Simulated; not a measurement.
# Dipole repulsion and the weakening of the Li bond on Rh(111) between 1/9 and 1/4 monolayer

Lithium on a transition metal gives up part of its valence charge, lowers the work function, and is held less firmly as more of it is added. The loss of binding matters to anyone who must keep an alkali promoter on a catalyst or predict the temperature at which it desorbs. We ask how much of this loss between 1/9 and 1/4 monolayer (ML) is plain electrostatic repulsion between the adatoms, with the size of their dipoles read from the work function.

## From work function to repulsion

Let each adatom carry a charge $q$ at height $d$ above the image plane of the metal, and let $\mu=qd$. A sheet of $n$ such charges per unit area, with its image charge on the metal, is a capacitor. It shifts the work function by the Helmholtz relation

$$\Delta\phi=-\frac{e\,n\mu}{\varepsilon_0}.$$

Two adatoms at distance $r$ repel directly, and each is attracted by the other's image:

$$w(r)=\frac{q^2}{4\pi\varepsilon_0}\left[\frac1r-\frac1{\sqrt{r^2+4d^2}}\right]\approx\frac{2\mu^2}{4\pi\varepsilon_0r^3}\left(1-\frac{3d^2}{r^2}\right).$$

The point-dipole approximation drops the last bracket. Summing over a triangular net and sharing each pair between two adatoms gives $K\mu^2$ per adatom, with $K=Sn^{3/2}/4\pi\varepsilon_0$.

The dipole is not rigid. If changing it from its lone value $\mu_0$ costs a harmonic energy with polarisability $\alpha$, we minimise

$$U=\frac{(\mu-\mu_0)^2}{2\alpha}+K\mu^2 .$$

This gives Topping's law and the energy at the minimum:

$$\frac1\mu=\frac{1+2\alpha K}{\mu_0},\qquad U=K\mu\mu_0 .$$

Thus $1/\mu$ is linear in $n^{3/2}$, and two coverages fix $\mu_0$.

## The numbers

| quantity | symbol | value | unit | origin |
| --- | --- | --- | --- | --- |
| area of the 1×1 cell | $A_1$ | 6.253 | Å² | from the measured lattice constant |
| work function of the clean face | $\phi_0$ | 5.167 | eV | computed [1] |
| work function at 1/9 ML | $\phi_1$ | 3.541 | eV | computed [1] |
| work function at 1/4 ML | $\phi_2$ | 2.340 | eV | computed [1] |
| lattice sum Σ 1/r³ over a triangular net, in units of n^(3/2) | $S$ | 8.893 | – | pure number |
| total energy of the clean slab, 1×1 cell | $E_{clean}$ | −25609.9437 | eV | computed [1] |
| total energy of the cell of 9 surface atoms with one Li | $E_1$ | −2.30695303×10⁵ | eV | computed [1] |
| total energy of the cell of 4 surface atoms with one Li | $E_2$ | −1.02645460×10⁵ | eV | computed [1] |

[1] Computed: unnamed code, plane-wave DFT, PBE, built-in PAW.

Constants: $e^2/4\pi\varepsilon_0$ = 14.4 eV Å.

**Densities.** One adatom sits on nine surface cells in the first case and on four in the second:

$$n_1=\frac1{9\times6.253}=0.01777\ \text{Å}^{-2},\qquad n_2=\frac1{4\times6.253}=0.03998\ \text{Å}^{-2}.$$

**Dipoles.** With $\mu$ in $e\,$Å, the factor $e^2/\varepsilon_0$ is $4\pi\times14.4=181.0$ eV Å. The positive end points outwards:

$$\mu_1=-\frac{3.541-5.167}{181.0\times0.01777}=0.506\ e\,\text{Å},$$

$$\mu_2=-\frac{2.340-5.167}{181.0\times0.03998}=0.391\ e\,\text{Å}.$$

**Lone dipole.** The straight line through the two values of $1/\mu$, extended to $n=0$, gives

$$\mu_0=\frac{n_2^{3/2}-n_1^{3/2}}{n_2^{3/2}/\mu_1-n_1^{3/2}/\mu_2}=\frac{0.005625}{0.01580-0.006058}=0.578\ e\,\text{Å}.$$

**Repulsion per adatom.** From $U=K\mu\mu_0$,

$$U_1=14.4\times8.893\times0.506\times0.578\times0.01777^{3/2}=0.0887\ \text{eV},$$

$$U_2=14.4\times8.893\times0.391\times0.578\times0.03998^{3/2}=0.231\ \text{eV}.$$

The predicted weakening is

$$\Delta U=0.231-0.0887=0.142\ \text{eV}.$$

**Change from total energies.** The adsorption energy is the energy of the covered slab less those of the clean slab and the free atom. The free atom cancels between the two coverages:

$$\Delta E_{ad}=(E_2-4E_{clean})-(E_1-9E_{clean})=E_2-E_1+5E_{clean}$$

$$=-102645.460+230695.303-5\times25609.9437=0.125\ \text{eV}.$$

All printed digits must be kept here, since large energies nearly cancel. The positive sign means weaker binding at the higher coverage.

| step | symbol | value | unit |
| --- | --- | --- | --- |
| adatoms an area at coverage 1 | $n_1$ | 0.01777 | Å⁻² |
| dipole an adatom at coverage 1, positive end outwards | $\mu_1$ | 0.506 | e Å |
| adatoms an area at coverage 2 | $n_2$ | 0.03998 | Å⁻² |
| dipole an adatom at coverage 2, positive end outwards | $\mu_2$ | 0.391 | e Å |
| dipole of a lone adatom, from 1/μ extrapolated in n^(3/2) | $\mu_0$ | 0.578 | e Å |
| dipole repulsion an adatom at coverage 1 | $U_1$ | 0.0887 | eV |
| dipole repulsion an adatom at coverage 2 | $U_2$ | 0.231 | eV |
| predicted weakening of the bond | $\Delta U$ | 0.142 | eV |
| change of adsorption energy from total energies | $\Delta E_{ad}$ | 0.125 | eV |

| quantity | this estimate | held against | unit | estimate less reference |
| --- | --- | --- | --- | --- |
| change of adsorption energy | 0.142 | 0.125 (a) | eV | +0.0170 |

(a) Full calculation: the total energies in the data.

## What the agreement says

The reference is a density-functional calculation with the PBE functional, not a measurement. The slab is thin, and we assume a numerical error of some hundredths of an eV in its energy differences; no convergence test is given here. The clean slab was also computed in a shorter cell than the covered ones, and any error per surface cell that this causes enters $\Delta E_{ad}$ five times. The estimate lies 0.017 eV above the reference, which is agreement within the assumed error. Dipole repulsion is therefore of the right size to account for the weakening in this range. The agreement does not prove that it is the cause, nor does it fix its share: at a full monolayer the same formula also comes close to the total energies, but with a dipole more than twice too large. Other contributions may be present here and go unseen, because they are small, because they cancel, or because the formula misjudges the repulsion itself.

The extrapolated $\mu_0$ looks like the weak point, but it drops out of the difference. Topping's law gives $\mu_0=\mu_1(1+2\alpha K_1)=\mu_2(1+2\alpha K_2)$. Using the second form in $U_1$ and the first in $U_2$, we find

$$\Delta U=K_2\mu_2\mu_0-K_1\mu_1\mu_0=(K_2-K_1)\,\mu_1\mu_2 .$$

The prediction is proportional to each of the two work-function changes. For the run at 1/9 ML the program warns that the published levels were not confirmed. For every run used here except the one at 1/4 ML it also warns of a rough exchange-correlation potential where the density is thin. We have not determined what either does to the work functions. For scale, an error of 0.05 eV in the work function at 1/9 ML alone would move the prediction by about 3 %.

## Where the model stops

The higher coverages test the straight line on which the estimate rests.

Work function against coverage: the other members of the series, which the estimate doesn't use (computed: unnamed code, plane-wave DFT, PBE, built-in PAW):

| coverage (ML) | φ (eV) |
| --- | --- |
| 0.5000 | 2.340 |
| 1.000 | 3.670 |

The work function at 1/2 ML equals that at 1/4 ML to the last printed digit. The two values come from separate calculations, with one and two Li in the same cell, so the exact match is a coincidence; a minimum between the two coverages would allow it. It means that the dipole of each adatom halves when the density doubles. Topping's line would leave it at about 0.6 of its value at 1/4 ML, though this is only a rough guide, because the Li atoms at 1/2 ML stand in rows and not on a triangular net. At a full monolayer the line leaves about 0.3, while the computed work function implies little more than 0.1. The linear law thus overstates the surviving dipole, increasingly so as the layer fills. A layer that turns metallic as neighbouring Li orbitals overlap could behave in this way, but work functions alone cannot establish that.

The total energies tell a different story from the dipoles. With the layer at 1/9 ML as the starting point, the predicted loss of binding is somewhat too small at 1/2 ML, even though the predicted dipole is too large; numerical error may account for part of the gap. At a full monolayer the predicted loss is nearly right, while the predicted dipole is more than twice too large. The formula can thus give a good energy for a layer that it describes badly, and we should not rely on it at these coverages. The same caution applies between 1/9 and 1/4 ML, where the energies alone cannot tell dipole repulsion from another cause of similar size.

The point-dipole form also weakens with crowding. For a height of roughly 1 Å above the image plane, the dropped bracket lowers the nearest-neighbour repulsion by about 10 % at 1/4 ML, where the spacing is some 5 Å. At a full monolayer the spacing is half as large and the correction four times as great, too large for the expansion to be trusted.

## A neighbouring quantity

The same law gives the energy difference between two arrangements of Li at one coverage, for example an even triangular net and a set of rows. The density is then fixed and only the lattice sum, with the dipole's response to it, changes. Comparing that difference with total energies would remove any effect that depends only on the average amount of lithium. A clear disagreement would count against the dipole model. Agreement would support it without proving the inverse-cube law, since overlap between neighbours also changes with the arrangement.

Measured cost of this study's runs, whether or not they are used above (PBE, cutoff 420 eV), all on 4 threads of Arm Neoverse V1, shared host:

| run | formula | atoms | k-mesh | wall time |
| --- | --- | --- | --- | --- |
| relaxation of atoms | Rh | 4 | 12×12×1 | 9.8 s |
| relaxation of atoms | LiRh36 | 37 | 4×4×1 | 6.3 min |
| relaxation of atoms and DOS | LiRh16 | 17 | 6×6×1 | 1.7 min |
| relaxation of atoms and DOS | LiRh8 | 18 | 6×6×1 | 5.3 min |
| relaxation of atoms | LiRh4 | 5 | 12×12×1 | 13 s |
